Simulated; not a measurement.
# RbPt (hypothetical, P-6m2): thermal expansion from first principles, part 2 of 3

Wanted: α(T), C_P(T) and B(T) of RbPt (hypothetical) in the quasi-harmonic approximation. The crystal structure is hypothetical: it was made by swapping elements on a known structure type.

DFT PBE, scalar-relativistic, plane waves, PAW.

So far. Step 2 (Probe on a coarse mesh): The start is under -4.8 GPa at this level and looks like a metal on this mesh. The relaxed cell has a = 3.153, c = 5.503 Å (conventional setting).

## Step 4: A second relaxation

The relaxation is run once more from where the first one ended, as the script does after a large change of volume or of the gap, with mesh and occupations reviewed.

input.yaml

```yaml
crystal:
  lattice:
    - [3.1534729332, 0.0, 0.0]
    - [-1.5767364666, 2.7309876703, 0.0]
    - [0.0, 0.0, 5.5033799382]
  atoms:
    - { symbol: Rb, position: [0.0, 0.0, 0.5] }
    - { symbol: Pt, position: [0.6666666667, 0.3333333333, 0.0] }
kpoints:
  mp_grid: { grid: [15, 15, 8] }
hamiltonian:
  xc: pbe
scf:
  occupations: { method: gaussian, width: 0.1 }
output:
  forces: true
  stress: true
  eigenvalues: true
  write_density: true
  write_potential: true
  elf: true
  volumetric_format: npy
relax:
  adjacent_minimum: "off"
  f_tol: 0.005
  max_steps: 80
  cell: { stress_tol: 0.05 }
```

Launch:

```
$ dft run input.yaml --threads 4 --pin off --max-ram 8192MiB --backend cpu --events-out ev --progress --plain --runs-dir out
```

Numbers of over 12 decimals in the logs are rounded to 6 here.

The log of the run:

```text
[...]
Crystal: 2 atoms, lattice volume = 47.396 Å³
Basis set: ecut = 420 eV, 895 PW (Γ), exchange–correlation on 48×48×80 points (8 copies of the dense FFT grid, shifted against one another)
Bands: 18, of which v1, the nominal top of the filled ones, is band 14 counted from 1 (13 counted from 0)
Symmetry: 12 space group operations
[...]
k-points: 135 of 1800 (time reversal used)
[...]
SCF iter   1: F=—  HF=-15789.351999 eV  |F-HF|=—  |Δ(HF+E_count)|=         —  Δρ=4.68e-3  dr2=1.02e-2  ethr=1.77e-3  ⟨swp⟩=6.1  Hψ=13384  notcnv=0
[...]
SCF iter   7: F=-15789.352509 eV  HF=-15789.352509 eV  |F-HF|=4.95e-8  |Δ(HF+E_count)|=   2.64e-7  Δρ=6.10e-6  dr2=6.86e-8  ethr=3.70e-10  ⟨swp⟩=9.1  Hψ=16909  notcnv=0
SCF 1 converged in 7 iterations: F = -15789.352509 eV  dr2 = 6.86e-8
[...]
relax step   1: F+E_penalty+E_count = -15789.35250916 eV  Δ(F+E_penalty+E_count) = +0.000e0 eV  max|allowed force component| = 2.313e-17 eV/Å  Δτ_max = 0.0000 Å  P = -0.017 GPa  Ω = 47.396 Å³  (7 SCF iters, dr2 threshold 1.00e-7 eV, accepted)
[...]
SCF iter   1: F=—  HF=-15789.352513 eV  |F-HF|=—  |Δ(HF+E_count)|=         —  Δρ=6.82e-6  dr2=8.69e-8  ethr=2.79e-6  ⟨swp⟩=3.2  Hψ=19905  notcnv=0
eigensolver tolerance schedule: the retry pair's looser diagonalisation over-reported the residual by 8659.31 of it (diagonalisation noise at an unbounded share of the residual, at the tolerance the schedule requests for it); recorded, not acted on — ethr = c·dr2/N_el stays at c = 1.0e-1
[...]
SCF iter   2: F=—  HF=-15789.352509 eV  |F-HF|=—  |Δ(HF+E_count)|=   4.11e-6  Δρ=4.35e-6  dr2=3.47e-8  ethr=3.22e-10  ⟨swp⟩=2.8  Hψ=4786  notcnv=0
[...]
SCF iter   6: F=-15789.352509 eV  HF=-15789.352509 eV  |F-HF|=1.82e-12  |Δ(HF+E_count)|=  5.46e-12  Δρ=1.00e-7  dr2=5.40e-12  ethr=1.00e-12  ⟨swp⟩=5.9  Hψ=11567  notcnv=0
SCF 2 converged in 6 iterations: F = -15789.352509 eV  dr2 = 5.40e-12
relax step   2: F+E_penalty+E_count = -15789.35250919 eV  Δ(F+E_penalty+E_count) = -3.514e-8 eV  max|allowed force component| = 1.850e-17 eV/Å  Δτ_max = 0.0000 Å  P = -0.017 GPa  Ω = 47.396 Å³  stress off target by 2.49e-2 GPa  SCF on the basis re-selected at this cell (its energy is not comparable with the rows above)  (6 SCF iters)
basis re-selected at this cell: Δ(F+E_penalty+E_count) = -3.514e-8 eV, ΔP = +0.000 GPa vs the last step (what re-selecting the basis moved, of the pressure what is left beyond the Pulay correction that the steps carried, after the strain that the cell walked since its last selection, with what the two solves' SCF thresholds leave and, on support functions, any second-order correction that the steps lacked; it is no m [...]
SCF converged after 6 iterations
Free energy (F): -15789.352509 eV
[...]
Internal energy: -15789.345988 eV  (E = F + TS)
E sigma→0 (E₀):  -15789.349249 eV
Entropy (-TS):   -0.006521 eV (-3.261 meV/atom)
Fermi energy:    12.604495 eV
[...]
--- Stress (GPa, compression-positive) ---
       -0.024929       0.000000       0.000000
        0.000000      -0.024929       0.000000
        0.000000       0.000000      -0.000824
  P = ⅓ Tr σ = -0.0169 GPa (-0.169 kbar)
--- Band table (eV; the first three rows and the last of 135) ---
  k-point 0: bands = [... 10 lower, 10.7013, 10.7013, 11.6840, 11.6840, 14.5948, 15.4446, 18.3541, 18.3541]
  k-point 1: bands = [... 10 lower, 10.6984, 10.6984, 11.6841, 11.6841, 14.2442, 15.4599, 18.3797, 18.3797]
  k-point 2: bands = [... 10 lower, 10.6914, 10.6914, 11.6842, 11.6842, 13.4277, 15.4475, 18.4443, 18.4443]
  k-point 134: bands = [... 10 lower, 10.4476, 10.4969, 10.6892, 14.4368, 15.3047, 16.9559, 17.9647, 18.5823]
--- Relaxed structure (1 steps of the walk, 1 accepted, 1 SCFs on fresh bases) ---
[...]
cell:  # Å, volume = 47.3956 Å³
    - [3.153473, 0.0, 0.0]
    - [-1.576736, 2.730988, 0.0]
    - [0.0, 0.0, 5.5033799382]
  atoms:
    - { symbol: Rb, position: [-2.775557561562891e-17, 0.0, 0.500000] }
    - { symbol: Pt, position: [0.666667, 0.333333, 0.0] }
```

Elapsed: 8.6 s, on 4 threads of Intel Xeon Platinum 8259CL at 2.50GHz (Skylake/Cascade Lake), shared host; peak memory 0.53 GiB.

Little changed from the start: no atom moved by 0.005 Å and no cell edge by 0.1 %.

Valence density in the ac plane at fractional y = 0.000, with atoms of Rb within 0.2 Å of it. It is the smooth field of the valence electrons, not physical close to the nuclei.

Ten even steps from '0' (0.1 e/Å³) to '9' (2.1 e/Å³):
```
0000123444321000
0000112333211000
0000011222110000
0000001111100000
0000000000000000
0000000000000000
0000000000000000
1000000000000000
2211000000000112
5542100000001245
9875210000012578
9997410000014799
6798520000025897
3699621000126996
6798520000025897
9997410000014799
9875210000012578
5542100000001245
2211000000000112
1000000000000000
0000000000000000
0000000000000000
0000000000000000
0000001111100000
0000011222110000
0000112333211000
0000123444321000
0000123454321000
```
Columns run along a (3.2 Å), rows up along c (5.5 Å). Atoms in or near the plane, at fractional coordinates: Rb at (0.00, 0.50).

Electrostatic potential energy in the ac plane at fractional y = 0.000, with atoms of Rb within 0.2 Å of it. With pseudopotentials it is smooth inside the atoms' cores, unlike the true potential.

Values in eV, 24 rows by 16 columns, each cell a mean:
```
 16  16  16  14  12   8   3  -2  -4  -2   3   8  12  14  16  16
 16  16  16  15  13  10   7   4   3   4   7  10  13  15  16  16
 16  16  16  15  14  13  11  10   9  10  11  13  14  15  16  16
 16  16  16  15  15  14  13  13  12  13  13  14  15  15  16  16
 15  15  15  15  15  15  14  14  14  14  14  15  15  15  15  15
 12  12  13  13  14  14  14  14  14  14  14  14  14  13  13  12
  7   7   9  10  12  13  13  14  14  14  13  13  12  10   9   7
 -5  -3   1   5   8  10  12  12  13  12  12  10   8   5   1  -3
-35 -30 -17  -5   3   7  10  11  11  11  10   7   3  -5 -17 -30
-80 -77 -52 -23  -4   4   8  10  10  10   8   4  -4 -23 -52 -77
-97 -97 -88 -45 -13   1   6   9   9   9   6   1 -13 -45 -88 -97
-97 -97 -97 -57 -18   0   6   8   9   8   6   0 -18 -57 -97 -97
-97 -97 -93 -48 -14   1   6   9   9   9   6   1 -14 -48 -93 -97
-86 -84 -57 -26  -5   4   8  10  10  10   8   4  -5 -26 -57 -84
-41 -35 -21  -7   2   7  10  11  11  11  10   7   2  -7 -21 -35
 -7  -5  -1   4   8  10  12  12  12  12  12  10   8   4  -1  -5
  6   7   8  10  11  12  13  13  14  13  13  12  11  10   8   7
 11  12  12  13  13  14  14  14  14  14  14  14  13  13  12  12
 14  14  14  15  15  15  14  14  14  14  14  15  15  15  14  14
 16  16  15  15  15  14  13  13  13  13  13  14  15  15  15  16
 16  16  16  15  14  13  11  10  10  10  11  13  14  15  16  16
 16  16  16  15  13  11   8   5   4   5   8  11  13  15  16  16
 16  16  16  14  12   9   4  -1  -3  -1   4   9  12  14  16  16
 16  16  16  14  11   7   2  -4  -7  -4   1   7  11  14  16  16
```
Columns run along a (3.2 Å; values clipped at the 3rd and 97th percentile), rows up along c (5.5 Å). Atoms in or near the plane, at fractional coordinates: Rb at (0.00, 0.50).

ELF in the ac plane at fractional y = 0.000, with atoms of Rb within 0.2 Å of it. It is the smooth field of the valence electrons, not physical close to the nuclei.

Values, 24 rows by 16 columns, each cell a mean:
```
0.24 0.24 0.25 0.25 0.25 0.27 0.30 0.34 0.35 0.34 0.30 0.27 0.25 0.25 0.25 0.24
0.23 0.23 0.24 0.25 0.26 0.27 0.30 0.33 0.34 0.33 0.30 0.27 0.26 0.25 0.24 0.23
0.19 0.19 0.21 0.23 0.26 0.28 0.30 0.32 0.33 0.32 0.30 0.28 0.26 0.23 0.21 0.19
0.12 0.13 0.15 0.18 0.23 0.27 0.31 0.32 0.33 0.32 0.31 0.27 0.23 0.18 0.15 0.13
0.07 0.08 0.09 0.11 0.15 0.21 0.27 0.31 0.32 0.31 0.27 0.21 0.15 0.11 0.09 0.08
0.09 0.09 0.07 0.07 0.08 0.11 0.17 0.23 0.25 0.23 0.17 0.11 0.08 0.07 0.07 0.09
0.46 0.43 0.33 0.21 0.12 0.08 0.08 0.11 0.13 0.11 0.08 0.08 0.12 0.21 0.33 0.43
0.81 0.79 0.73 0.59 0.38 0.18 0.08 0.06 0.06 0.06 0.08 0.18 0.38 0.59 0.73 0.79
0.85 0.85 0.86 0.83 0.71 0.45 0.17 0.06 0.04 0.06 0.17 0.45 0.71 0.83 0.86 0.85
0.66 0.72 0.82 0.86 0.84 0.69 0.35 0.07 0.04 0.07 0.35 0.69 0.84 0.86 0.82 0.72
0.20 0.35 0.67 0.84 0.86 0.80 0.49 0.11 0.03 0.11 0.49 0.80 0.86 0.84 0.66 0.35
0.01 0.09 0.52 0.82 0.86 0.83 0.55 0.13 0.03 0.13 0.55 0.83 0.86 0.82 0.51 0.09
0.14 0.29 0.64 0.84 0.86 0.81 0.50 0.11 0.03 0.11 0.50 0.81 0.86 0.84 0.64 0.29
0.61 0.69 0.81 0.86 0.85 0.72 0.37 0.08 0.04 0.08 0.37 0.72 0.84 0.86 0.81 0.69
0.85 0.85 0.86 0.83 0.73 0.49 0.19 0.06 0.03 0.06 0.19 0.49 0.73 0.83 0.86 0.85
0.82 0.81 0.75 0.63 0.43 0.21 0.09 0.06 0.05 0.06 0.09 0.21 0.43 0.63 0.75 0.81
0.52 0.49 0.39 0.26 0.15 0.09 0.08 0.10 0.12 0.10 0.08 0.09 0.15 0.26 0.39 0.49
0.14 0.13 0.10 0.08 0.08 0.10 0.15 0.20 0.23 0.20 0.15 0.10 0.08 0.08 0.10 0.13
0.07 0.07 0.08 0.10 0.14 0.20 0.26 0.30 0.32 0.30 0.26 0.20 0.14 0.10 0.08 0.07
0.11 0.12 0.14 0.18 0.22 0.27 0.30 0.32 0.33 0.32 0.30 0.27 0.22 0.18 0.14 0.12
0.18 0.19 0.20 0.23 0.26 0.28 0.31 0.32 0.33 0.32 0.31 0.28 0.26 0.23 0.20 0.19
0.22 0.23 0.23 0.25 0.26 0.28 0.30 0.33 0.34 0.33 0.30 0.28 0.26 0.25 0.23 0.23
0.24 0.24 0.25 0.25 0.25 0.27 0.30 0.34 0.35 0.34 0.30 0.27 0.25 0.25 0.25 0.24
0.25 0.25 0.25 0.25 0.24 0.26 0.30 0.34 0.36 0.34 0.30 0.26 0.24 0.25 0.25 0.25
```
Columns run along a (3.2 Å), rows up along c (5.5 Å). Atoms in or near the plane, at fractional coordinates: Rb at (0.00, 0.50).

## Step 5: Tight relaxation

The relaxation is repeated with tighter thresholds on force and stress, since phonons are sensitive to what is left; a change of mesh or smearing in the input moves the cell too.

input.yaml, the sections that differ from step 4:

```yaml
scf:
  occupations: { method: methfessel_paxton, width: 0.15 }
output:
  forces: true
  stress: true
  eigenvalues: true
relax:
  adjacent_minimum: "off"
  f_tol: 0.001
  max_steps: 60
  cell: { stress_tol: 0.01 }
# crystal, kpoints, hamiltonian: as in step 4
```

The log of the run:

```text
[...]
Crystal: 2 atoms, lattice volume = 47.396 Å³
Basis set: ecut = 420 eV, 895 PW (Γ), exchange–correlation on 48×48×80 points (8 copies of the dense FFT grid, shifted against one another)
Bands: 18, of which v1, the nominal top of the filled ones, is band 14 counted from 1 (13 counted from 0)
Symmetry: 12 space group operations
[...]
k-points: 135 of 1800 (time reversal used)
[...]
k-point 134: bands = [... 10 lower, 10.4561, 10.5054, 10.6981, 14.4491, 15.3144, 16.9677, 17.9764, 18.5959]
--- Relaxed structure (2 steps of the walk, 2 accepted, 1 SCFs on fresh bases) ---
[...]
cell:  # Å, volume = 47.3681 Å³
    - [3.152667, 0.0, 0.0]
    - [-1.576333, 2.730290, 0.0]
    - [0.0, 0.0, 5.502999]
  atoms:
    - { symbol: Rb, position: [-2.7755575615628914e-17, 0, 0.5] }
    - { symbol: Pt, position: [0.666667, 0.333333, 0.0] }
[key lines of the parts left out:]
SCF converged after 8 iterations
Free energy (F): -15789.350137 eV
Fermi energy:    12.613211 eV
P = ⅓ Tr σ = -0.0004 GPa (-0.004 kbar)
```

It took 12 s on 4 threads; peak memory 0.53 GiB; 44 s of CPU time.

Little changed from the start: no atom moved by 0.005 Å and no cell edge by 0.1 %.

This step gave:

```yaml
pressure: -4.20e-4 GPa
volume_per_atom: 23.68 Å³
```

The residual pressure is -4.2e-4 GPa, small enough for phonons.

## Step 6: An input with a fault

This input was changed on purpose, to see how the program answers.

input.yaml

```yaml
crystal:
  lattice:
    - [3.1526669554, 0.0, 0.0]
    - [-1.5763334777, 2.730289673, 0.0]
    - [0.0, 0.0, 5.5029985233]
  atoms:
    - { symbol: Rb, position: [0.0, 0.0, 0.5] }
    - { symbol: Pt, position: [0.6666666667, 0.3333333333, 0.0] }
kpoints:
  mp_grid: { grid: [15, 15, 8] }
hamiltonian:
  xc: pbe
scf:
  occupations: { method: methfessel_paxton, width: 0.15 }
  max_iter: 50
output:
  eigenvalues: true
phonons:
  method: dfpt
  qmesh: [3, 3, 2]
  thermal_expansion: { pressure: "5 eV" }
```

The log of the run:

```text
Error: YAML parse error: error: line 21 column 34: expected [pressure], got [energy] (`eV`)
  --> <input>:21:34
   |
19 |   method: dfpt
20 |   qmesh: [3, 3, 2]
21 |   thermal_expansion: { pressure: "5 eV" }
   |                                  ^ expected [pressure], got [energy] (`eV`)
```

Elapsed: 0.04 s, on 4 threads; peak memory 0.032 GiB.

The input was rejected at the start.

The program's message: “Error: YAML parse error: error: line 21 column 34: expected [pressure], got [energy] (`eV`)
  --> <input>:21:34
   |
19 |   method: dfpt
20 |   qmesh: [3, 3, 2]
21 |   thermal_expansion: { pressure: " …”

The fault put into the input: a pressure in the wrong unit.

## Step 7: Phonons on strained cells, k-mesh 16×16×8, q-mesh 2×2×1

The study relaxes the crystal at several strains, solves the phonons on some of them and minimises the free energy at each temperature (static energy, vibrations, the electrons in a metal, and PV under a set pressure); the q-mesh sets how far the force constants reach.

input.yaml, the sections that differ from step 6:

```yaml
kpoints:
  mp_grid: { grid: [16, 16, 8] }
scf:
  occupations: { method: methfessel_paxton, width: 0.15 }
phonons:
  method: dfpt
  qmesh: [2, 2, 1]
  temperatures: { t_max: 550.0, t_step: 50 }
  thermal_expansion: {}
# crystal, hamiltonian, output: as in step 6
```

The log of the run:

```text
The last accepted step is kept in <dir> (removed where the run ends without a failure and the disk answers)
Engine: dft, x86_64-unknown-linux-gnu
Pseudopotentials: kind: paw
Pseudopotential: Rb, paw, valence charge 9, recommended cutoff 420 eV (normal), Rb.paw
Pseudopotential: Pt, paw, valence charge 18, recommended cutoff 420 eV (normal), Pt.paw
Functional definition: PBE
  parameter kappa = 0.804
  parameter beta = 0.066725
  exchange = pbe_x(kappa = kappa, mu = beta*pi^2/3)
  correlation = pbe_c(beta = beta)
Crystal: 2 atoms, lattice volume = 47.368 Å³
Basis set: ecut = 487.2 eV, 1159 PW (Γ), exchange–correlation on 48×48×80 points (8 copies of the dense FFT grid, shifted against one another)
Bands: 18, of which v1, the nominal top of the filled ones, is band 14 counted from 1 (13 counted from 0)
Symmetry: 12 space group operations
Space group: P-6m2 (ITA 187), of the structure as read, at distance tolerance 3.6e-5 Å
k-points: 150 of 2048 (time reversal used)
Non-local potential: Rb, projectors of the file, l = 0: 3, l = 1: 2, l = 2: 2
Non-local potential: Pt, projectors of the file, l = 0: 3, l = 1: 2, l = 2: 2, l = 3: 1
PAW form: soft (Blöchl's): semilocal exchange-correlation on the pseudo side does not see the compensation charge
PAW one-centre angular grid: Rb, 110 points (default); XC on 64 Gauss nodes
PAW one-centre angular grid: Pt, 590 points (default); XC on 64 Gauss nodes
Initial density: superposition of atomic densities (neutral atoms: chi_scale 0, normalization atom), corrected by the library's trained network
Initial wavefunctions: pseudopotential atomic-orbital guess
Functional: x = pbe(κ = 0.804, μ = 0.219515), c = pbe(β = 0.066725)
SCF iter   1: F=—  HF=-15789.360803 eV  |F-HF|=—  |Δ(HF+E_count)|=         —  Δρ=5.52e-3  dr2=1.59e-2  ethr=1.77e-3  ⟨swp⟩=5.9  Hψ=14683  notcnv=0
preconditioner: auto → Kerker (q_TF=auto, 2.484 Å⁻¹)  [metal: Δε(μ)=0.074 eV  Ē_g=9.778 eV  σ=0.150 eV  W_gap=0.40  n_scr=10 (ndim 8)  ℏωp=22.2 eV  f_vac=0.000  D(μ)=0.22/eV (n_scr^D=0)]
SCF iter   2: F=—  HF=-15789.360502 eV  |F-HF|=—  |Δ(HF+E_count)|=   3.01e-4  S|Δr|=    0.00e0  Δρ=2.08e-3  dr2=1.01e-3  ethr=5.88e-5  ⟨swp⟩=2.1  Hψ=5164  notcnv=0
SCF iter   3: F=—  HF=-15789.360492 eV  |F-HF|=—  |Δ(HF+E_count)|=   1.04e-5  S|Δr|=    0.00e0  Δρ=1.17e-3  dr2=3.69e-4  ethr=3.73e-6  ⟨swp⟩=2.1  Hψ=4513  notcnv=0
SCF iter   4: F=—  HF=-15789.360566 eV  |F-HF|=—  |Δ(HF+E_count)|=   7.38e-5  S|Δr|=    0.00e0  Δρ=4.61e-4  dr2=6.95e-5  ethr=1.37e-6  ⟨swp⟩=1.0  Hψ=2658  notcnv=0
SCF iter   5: F=—  HF=-15789.360582 eV  |F-HF|=—  |Δ(HF+E_count)|=   1.65e-5  S|Δr|=    0.00e0  Δρ=8.52e-5  dr2=3.43e-6  ethr=2.57e-7  ⟨swp⟩=2.4  Hψ=3639  notcnv=0
[...]
E_nonlocal   = 374.777495
  E_hartree    = 1038.965037
  E_xc         = -392.601869
  E_vxc        = -439.971932  (∫ρ·V_xc dr)
  E_paw        = -12072.675786  (= ΣΔE_a)
  E_vpaw       = -326.782548  (= ΣTr[D̂ρ^β])
  E_aug_tail   = 0.000188  (compensation charges beyond the density's cutoff)
  E_ewald      = -2733.506347
  E_smearing   = 0.001416  (= −TS)
  E_closure    = -0.000000  (closes the sum)
  Σ components = -15789.360580   (vs F -15789.360580, Δ=0.00e0)
--- Forces (eV/Å), atoms counted from 1 ---
  atom   1  Rb     0.00000000    -0.00000000     0.00000000
  atom   2  Pt    -0.00000000    -0.00000000     0.00000000
  max |Σ_I F_I| component: 1.39e-16 eV/Å
--- Stress (GPa, compression-positive) ---
        0.022510       0.000000       0.000000
        0.000000       0.022510       0.000000
        0.000000       0.000000      -0.074235
  P = ⅓ Tr σ = -0.0097 GPa (-0.097 kbar)
--- Band table (eV; the first three rows and the last of 150) ---
  k-point 0: bands = [... 10 lower, 10.7280, 10.7280, 11.7059, 11.7059, 14.6022, 15.4548, 18.3599, 18.3599]
  k-point 1: bands = [... 10 lower, 10.7250, 10.7250, 11.7060, 11.7060, 14.2530, 15.4682, 18.3855, 18.3855]
  k-point 2: bands = [... 10 lower, 10.7180, 10.7180, 11.7060, 11.7060, 13.4375, 15.4539, 18.4502, 18.4502]
  k-point 149: bands = [... 10 lower, 10.4300, 10.5917, 10.7830, 14.4275, 15.3818, 16.8434, 17.9832, 18.5266]
── thermal expansion: 5 new cells, 5 in all ──
thermal expansion: relaxation of cell 2
thermal expansion: relaxation of cell 3
thermal expansion: relaxation of cell 4
thermal expansion: relaxation of cell 5
── thermal expansion: 3 new cells, 8 in all ──
thermal expansion: relaxation of cell 6
thermal expansion: lower-state search of cell 6
thermal expansion: electrons of cell 6
thermal expansion: phonons of cell 6
WARN: thermal expansion, phonons of cell 6: eigensolver did not converge (k=26): 1 band(s) unlocked after 20 sweeps at ethr=1.00e-12 eV (lowest unlocked band 17, counted from 0; max residual 1.71e-5 eV among the unlocked bands, 1.71e-5 eV over every band)
WARN: thermal expansion: eigensolver_not_converged in the phonons of 1 cell: 6
WARN: thermal expansion: vibrations_at_or_below_zero in the phonons of 1 cell: 6
this run last wrote the structure of step 1 to <dir>
--- Relaxed structure (1 steps of the walk, 1 accepted, 0 SCFs on fresh bases) ---
  F+E_penalty+E_count = -15789.36058050 eV   max|allowed force component| = 1.388e-17 eV/Å
  atoms:
    - { symbol: Rb, position: [-2.775557561562891e-17, 0.0, 0.500000] }
    - { symbol: Pt, position: [0.666667, 0.333333, 0.0] }
--- Thermal expansion: 8 cells in 2 rounds, 0 GPa ---
  no lower state was reached at cell 6; its state was not examined: fill_not_monotonic
  not told: vibrations stand at or below zero in cell 6 (1.500 modes a cell, the lowest at -42.4 cm⁻¹): the crystal is at no minimum there, or its k-points are too few: type the crystal that it becomes, another pressure, or a denser kpoints.mp_grid, in a new run
  eigensolver_not_converged in the phonons of 1 cell: 6
  vibrations_at_or_below_zero in the phonons of 1 cell: 6
Error: vibrations stand at or below zero in cell 6 (1.500 modes a cell, the lowest at -42.4 cm⁻¹): the crystal is at no minimum there, or its k-points are too few: type the crystal that it becomes, another pressure, or a denser kpoints.mp_grid, in a new run
[key lines of the parts left out:]
SCF converged after 10 iterations
Free energy (F): -15789.360580 eV
Fermi energy:    12.641903 eV
```

It took 3.6 min on 4 threads; peak memory 1.3 GiB.

The run ended with an error.

The program's message: “vibrations stand at or below zero in cell 6 (1.500 modes a cell, the lowest at -42.4 cm⁻¹): the crystal is at no minimum there, or its k-points are too few: type the crystal that it becomes, another p …”

(Continued in part 3 of 3.)

[Logs are printed without paths, hosts, clocks, repeated set-up lines and the standing remarks that a program may print on its own settings, such as how far it seeks lower states.]

[Hosts, paths, dates, database ids (printed as entryN), source tags and the programs' standing remarks are cut or masked in the printed files.]

[A step with changed settings may run another functional than the one named; its input shows which.]
